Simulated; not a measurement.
# 2H-WSSe bilayer (2H stacking) in a perpendicular field, part 2 of 3

Wanted: the out-of-plane response of the 2H-WSSe bilayer (2H stacking). A positive field points along +c.

Plane-wave DFT, PBE-D3(BJ), built-in PAW.

So far. Step 2 (Relaxing the slab): The lattice constant a goes from 3.250 to 3.218 Å.

**3. Atoms held, field 0, start network**

A sawtooth potential applies the field, turning back in the middle of the vacuum. With the dipole correction the typed value is the field outside the slab. The induced dipole is small, so the SCF threshold is tight.

The cell differs from the one that the last finished run ended in (c 51.560 → 27.501 Å).

Input file input.yaml:

```yaml
crystal:
  lattice:
    - [3.2182606186, 0.0, 0.0]
    - [-1.6091303093, 2.7870954517, 0.0]
    - [0.0, 0.0, 27.5011814111]
  atoms:
    - { symbol: Se, position: [0.3333333333, 0.6666666667, 0.3272586681] }
    - { symbol: W, position: [0.0, 0.0, 0.389756415] }
    - { symbol: S, position: [0.3333333333, 0.6666666667, 0.4458145233] }
    - { symbol: Se, position: [0.0, 0.0, 0.5541516389] }
    - { symbol: W, position: [0.3333333333, 0.6666666667, 0.6166192526] }
    - { symbol: S, position: [0.0, 0.0, 0.6727413319] }
kpoints:
  mp_grid: { grid: [18, 18, 1] }
  band_path:
    path: [[0, 0, 0], [0.5, 0, 0], [0.33333333, 0.33333333, 0], [0, 0, 0]]
    npoints: 16
hamiltonian:
  xc: pbe
  dispersion: d3bj
scf:
  occupations: { method: fermi_dirac, width: 0.02585 }
  convergence: { dr2_threshold: 1.0e-10 }
efield:
  axis: 3
  dipole_correction: true
  ramp_position: 0.97
  ramp_width: 0.06
  amplitude: 0
output:
  dos: { projected: true, e_range: [-6, 5] }
  write_potential: true
  write_density: true
  volumetric_format: npy
  elf: true
```

On the command line:

```sh
> dft run input.yaml --threads 4 --pin off --max-ram 8192MiB --backend cpu --events-out ev --progress --plain --runs-dir out
```

Numbers of over 12 decimals in the logs are rounded to 6 here.

Output:

```text
[...]
Crystal: 6 atoms, lattice volume = 246.675 Å³
Basis set: ecut = 420 eV, 4915 PW (Γ)
Bands: 44, of which v1, the nominal top of the filled ones, is band 36 counted from 1 (35 counted from 0)
Symmetry: 6 space group operations
[...]
k-points: 37 of 324 (time reversal used)
[...]
SCF iter   1: F=—  HF=-33518.275462 eV  |F-HF|=—  |Δ(HF+E_count)|=         —  Δρ=3.84e-3  dr2=1.09e-1  ethr=1.77e-3  p=-0.079 e·Å  D=-5.77e-2 V/Å  ΔV_dip=1.59 eV  dr2_dipole=1.40e-2  V_vac-E_F(+/−)=5.30/3.72 eV  ⟨swp⟩=10.2  Hψ=7513  notcnv=0  defer=6
efield: sawtooth ramp at fractional position 0.9700 (set: `efield.ramp_position`, or a place that a band, a saddle search or an elastic batch's reference lends), width 0.0600; the density the first Hamiltonian is built on has a dipole p = -0.079 e·Å; the dipole correction subtracts the counter field D = -5.77e-2 V/Å, which shifts the + side's vacuum level by +1.59 eV against the − side's; the planar-averaged density in the ramp window peaks in size at 2.8e-5 e/Å³
[...]
SCF iter   2: F=—  HF=-33518.276352 eV  |F-HF|=—  |Δ(HF+E_count)|=   8.91e-4  Δρ=2.36e-3  dr2=5.47e-2  ethr=1.51e-4  p=-0.050 e·Å  D=-3.69e-2 V/Å  ΔV_dip=1.02 eV  dr2_dipole=1.57e-2  V_vac-E_F(+/−)=5.10/4.09 eV  ⟨swp⟩=3.2  Hψ=2843  notcnv=0  defer=82
[...]
SCF iter  14: F=-33518.274442 eV  HF=-33518.274442 eV  |F-HF|=5.82e-11  |Δ(HF+E_count)|=  1.09e-10  Δρ=6.84e-8  dr2=1.68e-11  ethr=1.00e-12  p=-0.069 e·Å  D=-5.04e-2 V/Å  ΔV_dip=1.39 eV  dr2_dipole=1.17e-12  V_vac-E_F(+/−)=5.19/3.80 eV  ⟨swp⟩=10.0  Hψ=4315  notcnv=0
SCF 1 converged in 14 iterations: F = -33518.274442 eV  dr2 = 1.68e-11
[...]
NSCF: frozen V_eff on 49 k-points
efield: sawtooth ramp at fractional position 0.9700 (kept from the solve that this one continues, or follows in the run), width 0.0600; the density the first Hamiltonian is built on has a dipole p = -0.069 e·Å; the dipole correction subtracts the counter field D = -5.04e-2 V/Å, which shifts the + side's vacuum level by +1.39 eV against the − side's; the planar-averaged density in the ramp window peaks in size at 1.1e-5 e/Å³
WARN: The output density's exchange-correlation potential varies sharply where the density is thin. Do not read a vacuum level from v_tot or v_xc, or from such a field of the output density. On a cell that repeats whose density bears no net charge and no dipole along the vacuum's axis use v_es (v_loc + v_h of the components); under efield.dipole_correction with no amplitude use v_es + v_field, which holds any externa [...]
SCF converged after 14 iterations
Free energy (F): -33518.274442 eV
[...]
Internal energy: -33518.274442 eV  (E = F + TS)
E sigma→0 (E₀):  -33518.274442 eV
Fermi energy:    3.495368 eV
Dipole field:    D = -0.050366 V/Å  (p = -0.068659 e·Å, saw-weighted, corrected)
Work function:   Φ+ = 5.1893 eV   Φ− = 3.8042 eV
Levels:          The Fermi level and band energies are counted from a zero that moves with the ramp; work functions are not
[...]
--- Band table (eV; the first three rows and the last of 37) ---
  k-point 0: bands = [... 32 lower, 1.7061, 1.7061, 2.3199, 3.0104, 5.2263, 5.2263, 5.4903, 5.4903, ... 4 higher]
  k-point 1: bands = [... 32 lower, 1.6327, 1.6648, 2.3301, 2.9531, 5.1771, 5.2729, 5.2937, 5.4754, ... 4 higher]
  k-point 2: bands = [... 32 lower, 1.4526, 1.5794, 2.2730, 2.7835, 4.8614, 5.1273, 5.2051, 5.5962, ... 4 higher]
  k-point 36: bands = [... 32 lower, 0.0207, 0.5499, 2.2574, 2.9064, 4.0941, 4.7450, 5.1686, 6.0518, ... 4 higher]
```

Wall time 47 s (4 threads of Intel Xeon at 2.50GHz (Skylake/Cascade Lake), shared host); peak memory 0.86 GiB; 2.8 min of CPU time.

Numbers from this step:

```
gap on the k-mesh                  : 1.009 eV
dipole along the normal            : -0.06866 e·Å
gap along the path                 : 1.009 eV
smallest direct gap along the path : 1.188 eV
step between the vacuum levels     : 1.385 eV
ionisation energy, upper face      : 5.674 eV
electron affinity, upper face      : 4.665 eV
ionisation energy, lower face      : 4.289 eV
gap, the smaller of path and mesh  : 1.009 eV
```

Running mean over a fixed 2.7 Å (it still follows the layers) of the planar mean; the ramp of the sawtooth is left out. Table of electron's electrostatic potential energy less the Fermi level by z:

```tsv
z (Å)	electron's electrostatic potential energy less the Fermi level (eV)
4	3.80
5	3.80
6	3.75
7	2.77
8	-0.812
9	-5.34
10	-10.8
11	-11.6
12	-8.40
13	-2.40
14	-0.864
15	-3.36
16	-9.49
17	-10.8
18	-9.40
19	-2.36
20	2.48
21	5.02
22	5.18
23	5.19
24	5.19
```

The density of states has structure finer than the step of the table below, so its rows give means over 0.2 eV, whole bins alone (the curve runs from -6 to 2.3 eV). Peaks (eV: height): -5.45: 10.2, -4.81: 24.9, -4.54: 9.51, -2.80: 14.4, 1.94: 9.80, 2.11: 11.4, 2.24: 13.1.

The density of states by energy, zero at the Fermi level of the run, which the smearing sets inside the gap; means over each step:

```tsv
energy (eV)	density of states (states/eV a cell)
-5.8	5.07
-5.6	2.39
-5.4	5.12
-5.2	2.07
-5.0	4.99
-4.8	7.70
-4.6	5.45
-4.4	4.20
-4.2	3.17
-4.0	5.52
-3.8	5.62
-3.6	3.17
-3.4	5.64
-3.2	5.14
-3.0	4.82
-2.8	6.57
-2.6	5.35
-2.4	4.90
-2.2	4.15
-2.0	5.36
-1.8	4.32
-1.6	2.69
-1.4	3.57
-1.2	3.81
-1.0	1.83
-0.8	1.14
-0.6	0.588
-0.4	0.0127
-0.2	0
0.0	0
0.2	0
0.4	0
0.6	1.34
0.8	2.81
1.0	2.55
1.2	2.60
1.4	7.21
1.6	5.82
1.8	5.97
2.0	6.83
2.2	8.36
```

Projected DOS per atom over height of the atomic layer and energy from the Fermi level. Layers: Se W S Se W S from below.

Values in states/eV, 22 rows by 6 columns, each cell a mean:
```
0.46 1.51 0.52 0.79 2.95 0.79
0.51 2.48 0.67 0.34 1.27 0.22
0.73 2.56 0.50 0.35 0.91 0.16
0.54 1.53 0.24 0.04 0.09 0.01
0.27 0.65 0.13 0.03 0.07 0.01
0.00 0.00 0.00 0.00 0.00 0.00
0.00 0.00 0.00 0.00 0.00 0.00
0.00 0.02 0.02 0.05 0.26 0.05
0.00 0.02 0.01 0.19 1.05 0.27
0.05 0.47 0.18 0.50 1.69 0.73
0.29 1.19 0.38 0.34 0.51 0.30
0.38 1.37 0.50 1.20 0.86 0.62
0.73 0.67 0.41 1.23 0.78 0.99
1.22 0.95 0.62 1.12 0.60 0.92
1.30 0.73 1.06 0.47 0.87 0.77
0.74 0.56 0.75 0.50 0.81 0.72
0.59 0.84 0.82 0.97 1.05 1.33
0.61 0.98 0.93 0.38 0.45 0.52
0.82 0.76 0.93 0.81 0.99 1.21
0.56 0.54 0.61 0.75 0.64 0.77
0.86 0.91 0.92 0.38 0.32 0.41
0.81 0.71 0.94 0.83 0.85 0.91
```
Columns: height of the atomic layer (Å) from 9 to 18.5 (not evenly spaced); rows upwards: energy from the Fermi level (eV) from -5.96 to 2.23.

The electronic bands at the labelled points (eV, zero at the Fermi level of the run, which the smearing sets inside the gap):

```tsv
point	band 33	band 34	band 35	band 36	band 37	band 38	band 39	band 40
Γ	-1.79	-1.79	-1.18	-0.48	1.73	1.73	2.00	2.00
halfway	-2.33	-2.13	-2.01	-1.42	0.81	1.31	1.51	1.97
M	-2.19	-2.18	-1.53	-1.51	1.53	1.79	2.18	2.48
halfway	-3.24	-2.76	-1.60	-0.94	1.20	1.84	2.10	2.25
K	-3.47	-2.95	-1.24	-0.59	0.60	1.25	1.67	2.56
halfway	-2.60	-2.01	-1.94	-1.29	0.52	1.22	1.40	1.86
Γ	-1.79	-1.79	-1.18	-0.48	1.73	1.73	2.00	2.00
```

Electrostatic potential energy in the ca plane at fractional y = 0.667, with atoms of Se and S and W within 0.2 Å of it. With pseudopotentials it is smooth inside the atoms' cores, unlike the true potential.

Ten even steps from '0' (-41 eV) to '9' (8 eV), each cell a mean:
```
99999999999999999876567899999998667888888778
99999999999999999876557899999998667888888778
99999999999999877887678878999998888876678889
99999999999997555578887423699999988620147899
99999999999985576468885121389999997300016899
99999999999985677468985121289999997200006899
99999999999997555578887322589999998510037899
99999999999998766787778777899998888765578889
```
Columns run along c (16.0 Å, from fractional 0.13 to 0.71 of the cell; values clipped at the 3rd and 97th percentile), rows up along a (3.2 Å). Atoms in or near the plane, at fractional coordinates: Se at (0.33, 0.33), S at (0.45, 0.33), W at (0.62, 0.33).

ELF in the ca plane at fractional y = 0.667, with atoms of Se and S and W within 0.2 Å of it. It is the smooth field of the valence electrons, not physical close to the nuclei.

Ten even steps from '0' (0.00) to '9' (0.93), each cell a mean:
```
00000000000000000123332233123321015777764334
00000000000000000112331233122210015777764334
00000000000000024567764222357764103566642222
00000000000001368887777422588898500234424664
00000000000002579985356423673389810012236547
00000000000002579984256423662289810012237437
00000000000001368987677422687799600134425665
00000000000000125777775322368876202566642332
```
Columns run along c (16.0 Å, from fractional 0.07 to 0.65 of the cell), rows up along a (3.2 Å). Atoms in or near the plane, at fractional coordinates: Se at (0.33, 0.33), S at (0.45, 0.33), W at (0.62, 0.33).

Valence density in the ca plane at fractional y = 0.667, with atoms of Se and S and W within 0.2 Å of it. It is the smooth field of the valence electrons, not physical close to the nuclei.

Ten steps, logarithmic in the rise over the least value, from '0' (0 e/Å³) to '9' (25 e/Å³), each cell a mean:
```
00000000000000000001111232211100000122221111
00000000000000000001111232211100000122221111
00000000000000000012222222222211000112222222
00000000000000000135532111233332000011124554
00000000000000001258963211233232100001135666
00000000000000001259973211232233100001135666
00000000000000000235642111233332100011124554
00000000000000000112222222222211000112222332
```
Columns run along c (16.0 Å, from fractional 0.07 to 0.65 of the cell), rows up along a (3.2 Å). Atoms in or near the plane, at fractional coordinates: Se at (0.33, 0.33), S at (0.45, 0.33), W at (0.62, 0.33).

The gap is 1.01 eV, with the valence edge 5.67 eV and the conduction edge 4.66 eV under the upper vacuum level. Spin-orbit coupling, left out in this run, matters for the bands of elements this heavy.

**4. Single point, field 0.05 V/Å**

input.yaml, as its differences from that of step 3:

```diff
@@ -28,5 +28,4 @@
   ramp_width: 0.06
-  amplitude: 0
+  amplitude: 0.05
 output:
-  dos: { projected: true, e_range: [-6, 5] }
   write_potential: true
@@ -34,2 +33 @@
   volumetric_format: npy
-  elf: true
```

Output:

```text
[...]
Crystal: 6 atoms, lattice volume = 246.675 Å³
Basis set: ecut = 420 eV, 4915 PW (Γ)
Bands: 44, of which v1, the nominal top of the filled ones, is band 36 counted from 1 (35 counted from 0)
Symmetry: 6 space group operations
[...]
k-points: 37 of 324 (time reversal used)
[...]
k-point 0: bands = [... 32 lower, 1.7244, 1.7244, 2.3168, 3.0215, 5.2048, 5.2048, 5.4647, 5.4647, ... 4 higher]
  k-point 1: bands = [... 32 lower, 1.6509, 1.6792, 2.3276, 2.9653, 5.1549, 5.2520, 5.2675, 5.4493, ... 4 higher]
  k-point 2: bands = [... 32 lower, 1.4705, 1.5877, 2.2682, 2.7996, 4.8337, 5.1077, 5.1827, 5.5993, ... 4 higher]
  k-point 36: bands = [... 32 lower, 0.0114, 0.5687, 2.2338, 2.9243, 4.0706, 4.7638, 5.1513, 6.0278, ... 4 higher]
[key lines of the parts left out:]
SCF converged after 15 iterations
Free energy (F): -33518.271676 eV
Fermi energy:    3.490516 eV
Dipole field:    D = -0.030797 V/Å  (p = -0.041982 e·Å, saw-weighted, corrected)
```

Elapsed: 48 s, on 4 threads; peak memory 0.84 GiB; 2.9 min of CPU time.

The dipole is -0.0420 e·Å, 0.0267 e·Å from its value without field, and the gap 0.977 eV.

**5. Atoms held, field -0.05 V/Å**

input.yaml, as its differences from that of step 4:

```diff
@@ -28,3 +28,3 @@
   ramp_width: 0.06
-  amplitude: 0.05
+  amplitude: -0.05
 output:
```

Output:

```text
[...]
Crystal: 6 atoms, lattice volume = 246.675 Å³
Basis set: ecut = 420 eV, 4915 PW (Γ)
Bands: 44, of which v1, the nominal top of the filled ones, is band 36 counted from 1 (35 counted from 0)
Symmetry: 6 space group operations
[...]
k-points: 37 of 324 (time reversal used)
[...]
k-point 0: bands = [... 32 lower, 1.6875, 1.6875, 2.3224, 2.9999, 5.2476, 5.2476, 5.5158, 5.5158, ... 4 higher]
  k-point 1: bands = [... 32 lower, 1.6142, 1.6501, 2.3319, 2.9416, 5.1991, 5.2937, 5.3198, 5.5014, ... 4 higher]
  k-point 2: bands = [... 32 lower, 1.4345, 1.5707, 2.2775, 2.7680, 4.8888, 5.1466, 5.2272, 5.5791, ... 4 higher]
  k-point 36: bands = [... 32 lower, 0.0313, 0.5309, 2.2807, 2.8884, 4.1174, 4.7260, 5.1852, 6.0678, ... 4 higher]
[key lines of the parts left out:]
SCF converged after 15 iterations
Free energy (F): -33518.278542 eV
Fermi energy:    3.500268 eV
Dipole field:    D = -0.069929 V/Å  (p = -0.095328 e·Å, saw-weighted, corrected)
```

It took 51 s on 4 threads; peak memory 0.85 GiB.

The dipole is -0.0953 e·Å, -0.0267 e·Å from its value without field, and the gap 1.041 eV.

**6. Atoms held, field 0.1 V/Å**

input.yaml, as its differences from that of step 5:

```diff
@@ -26,5 +26,5 @@
   dipole_correction: true
-  ramp_position: 0.97
-  ramp_width: 0.06
-  amplitude: -0.05
+  ramp_position: 0.9545
+  ramp_width: 0.0855
+  amplitude: 0.1
 output:
```

Output:

```text
[...]
Crystal: 6 atoms, lattice volume = 246.675 Å³
Basis set: ecut = 420 eV, 4915 PW (Γ)
Bands: 44, of which v1, the nominal top of the filled ones, is band 36 counted from 1 (35 counted from 0)
Symmetry: 6 space group operations
[...]
k-points: 37 of 324 (time reversal used)
[...]
k-point 0: bands = [... 32 lower, 1.7509, 1.7509, 2.3213, 3.0417, 5.1916, 5.1916, 5.4474, 5.4474, ... 4 higher]
  k-point 1: bands = [... 32 lower, 1.6773, 1.7016, 2.3331, 2.9865, 5.1408, 5.2394, 5.2496, 5.4316, ... 4 higher]
  k-point 2: bands = [... 32 lower, 1.4965, 1.6037, 2.2716, 2.8245, 4.8141, 5.0963, 5.1686, 5.5836, ... 4 higher]
  k-point 36: bands = [... 32 lower, 0.0119, 0.5957, 2.2186, 2.9503, 4.0555, 4.7907, 5.1419, 6.0120, ... 4 higher]
[key lines of the parts left out:]
SCF converged after 16 iterations
Free energy (F): -33518.270244 eV
Fermi energy:    3.494102 eV
Dipole field:    D = -0.011217 V/Å  (p = -0.015291 e·Å, saw-weighted, corrected)
```

Wall time 49 s (4 threads); peak memory 0.84 GiB; 3 min of CPU time.

The dipole is -0.0153 e·Å, 0.0534 e·Å from its value without field, and the gap 0.943 eV.

**7. Atoms held, field -0.1 V/Å**

input.yaml, as its differences from that of step 6:

```diff
@@ -28,3 +28,3 @@
   ramp_width: 0.0855
-  amplitude: 0.1
+  amplitude: -0.1
 output:
```

Output:

```text
[...]
Crystal: 6 atoms, lattice volume = 246.675 Å³
Basis set: ecut = 420 eV, 4915 PW (Γ)
Bands: 44, of which v1, the nominal top of the filled ones, is band 36 counted from 1 (35 counted from 0)
Symmetry: 6 space group operations
[...]
k-points: 37 of 324 (time reversal used)
[...]
k-point 0: bands = [... 32 lower, 1.6679, 1.6679, 2.3232, 2.9894, 5.2679, 5.2679, 5.5404, 5.5404, ... 4 higher]
  k-point 1: bands = [... 32 lower, 1.5947, 1.6342, 2.3321, 2.9301, 5.2201, 5.3135, 5.3450, 5.5264, ... 4 higher]
  k-point 2: bands = [... 32 lower, 1.4153, 1.5608, 2.2808, 2.7523, 4.9151, 5.1648, 5.2484, 5.5609, ... 4 higher]
  k-point 36: bands = [... 32 lower, 0.0423, 0.5111, 2.3031, 2.8694, 4.1398, 4.7059, 5.2002, 6.0555, ... 4 higher]
[key lines of the parts left out:]
SCF converged after 15 iterations
Free energy (F): -33518.283975 eV
Fermi energy:    3.504410 eV
Dipole field:    D = -0.089483 V/Å  (p = -0.121984 e·Å, saw-weighted, corrected)
```

Elapsed: 51 s, on 4 threads; peak memory 0.84 GiB; 3.1 min of CPU time.

The dipole is -0.122 e·Å, -0.0533 e·Å from its value without field, and the gap 1.071 eV.

**8. Atoms held, field 0.2 V/Å**

input.yaml, as its differences from that of step 7:

```diff
@@ -28,3 +28,3 @@
   ramp_width: 0.0855
-  amplitude: -0.1
+  amplitude: 0.2
 output:
```

Output:

```text
[...]
Crystal: 6 atoms, lattice volume = 246.675 Å³
Basis set: ecut = 420 eV, 4915 PW (Γ)
Bands: 44, of which v1, the nominal top of the filled ones, is band 36 counted from 1 (35 counted from 0)
Symmetry: 6 space group operations
[...]
k-points: 37 of 324 (time reversal used)
[...]
k-point 0: bands = [... 32 lower, 1.7909, 1.7909, 2.3164, 3.0714, 5.1527, 5.1527, 5.4004, 5.4004, ... 4 higher]
  k-point 1: bands = [... 32 lower, 1.7171, 1.7328, 2.3306, 3.0182, 5.0996, 5.2011, 5.2014, 5.3836, ... 4 higher]
  k-point 2: bands = [... 32 lower, 1.5356, 1.6219, 2.2662, 2.8631, 4.7617, 5.0606, 5.1276, 5.5396, ... 4 higher]
  k-point 36: bands = [... 32 lower, 0.0051, 0.6372, 2.1754, 2.9894, 4.0127, 4.8315, 5.1092, 5.9679, ... 4 higher]
[key lines of the parts left out:]
SCF converged after 16 iterations
Free energy (F): -33518.271385 eV
Fermi energy:    3.489084 eV
Dipole field:    D = 0.027971 V/Å  (p = 0.038130 e·Å, saw-weighted, corrected)
```

It took 49 s on 4 threads; peak memory 0.83 GiB; 2.9 min of CPU time.

The dipole is 0.0381 e·Å, 0.107 e·Å from its value without field, and the gap 0.872 eV.

**9. Atoms held, field -0.2 V/Å**

input.yaml, as its differences from that of step 8:

```diff
@@ -28,3 +28,3 @@
   ramp_width: 0.0855
-  amplitude: 0.2
+  amplitude: -0.2
 output:
```

Output:

```text
[...]
Crystal: 6 atoms, lattice volume = 246.675 Å³
Basis set: ecut = 420 eV, 4915 PW (Γ)
Bands: 44, of which v1, the nominal top of the filled ones, is band 36 counted from 1 (35 counted from 0)
Symmetry: 6 space group operations
[...]
k-points: 37 of 324 (time reversal used)
[...]
k-point 0: bands = [... 32 lower, 1.6249, 1.6249, 2.3191, 2.9678, 5.3051, 5.3051, 5.5860, 5.5860, ... 4 higher]
  k-point 1: bands = [... 32 lower, 1.5519, 1.5984, 2.3272, 2.9066, 5.2584, 5.3496, 5.3919, 5.5730, ... 4 higher]
  k-point 2: bands = [... 32 lower, 1.3732, 1.5368, 2.2823, 2.7203, 4.9636, 5.1967, 5.2868, 5.5210, ... 4 higher]
  k-point 36: bands = [... 32 lower, 0.0645, 0.4681, 2.3442, 2.8279, 4.1813, 4.6620, 5.2248, 6.0292, ... 4 higher]
[key lines of the parts left out:]
SCF converged after 15 iterations
Free energy (F): -33518.298839 eV
Fermi energy:    3.509774 eV
Dipole field:    D = -0.128581 V/Å  (p = -0.175283 e·Å, saw-weighted, corrected)
```

It took 48 s on 4 threads; peak memory 0.83 GiB; 2.8 min of CPU time.

The dipole is -0.175 e·Å, -0.107 e·Å from its value without field, and the gap 1.125 eV.

**10. Single point, field 0.3 V/Å**

input.yaml, as its differences from that of step 9:

```diff
@@ -26,5 +26,5 @@
   dipole_correction: true
-  ramp_position: 0.9545
-  ramp_width: 0.0855
-  amplitude: -0.2
+  ramp_position: 0.9519
+  ramp_width: 0.0907
+  amplitude: 0.3
 output:
```

Output:

```text
[...]
Crystal: 6 atoms, lattice volume = 246.675 Å³
Basis set: ecut = 420 eV, 4915 PW (Γ)
Bands: 44, of which v1, the nominal top of the filled ones, is band 36 counted from 1 (35 counted from 0)
Symmetry: 6 space group operations
[...]
k-points: 37 of 324 (time reversal used)
[...]
k-point 0: bands = [... 32 lower, 1.8297, 1.8297, 2.3095, 3.1026, 5.1133, 5.1133, 5.3530, 5.3530, ... 4 higher]
  k-point 1: bands = [... 32 lower, 1.7557, 1.7622, 2.3271, 3.0514, 5.0570, 5.1516, 5.1631, 5.3353, ... 4 higher]
  k-point 2: bands = [... 32 lower, 1.5736, 1.6373, 2.2612, 2.9022, 4.7077, 5.0243, 5.0860, 5.4952, ... 4 higher]
  k-point 36: bands = [... 32 lower, 0.0044, 0.6779, 2.1319, 3.0273, 3.9696, 4.8712, 5.0745, 5.9233, ... 4 higher]
[key lines of the parts left out:]
SCF converged after 15 iterations
Free energy (F): -33518.277872 eV
Fermi energy:    3.483975 eV
Dipole field:    D = 0.067206 V/Å  (p = 0.091616 e·Å, saw-weighted, corrected)
```

The job ended after 48 s (4 threads; peak memory 0.84 GiB).

The dipole is 0.0916 e·Å, 0.160 e·Å from its value without field, and the gap 0.798 eV.

(Continued in part 3 of 3.)

[Logs are printed without paths, hosts, clocks, repeated set-up lines and the standing remarks that a program may print on its own settings, such as how far it seeks lower states.]

[Hosts, paths, dates, database ids (printed as entryN), source tags and the programs' standing remarks are cut or masked in the printed files.]

[Maps of the electrostatic potential energy from the program leave out the sawtooth potential of an applied field or a dipole correction, so their vacuum need not be flat; planar profiles and work functions include it.]

[The density of states shown here was stored with 400 of the rows of the run's finer table, so its peaks can read low, often by over a quarter, or be missed, and its means over a window can be off by a tenth or more.]
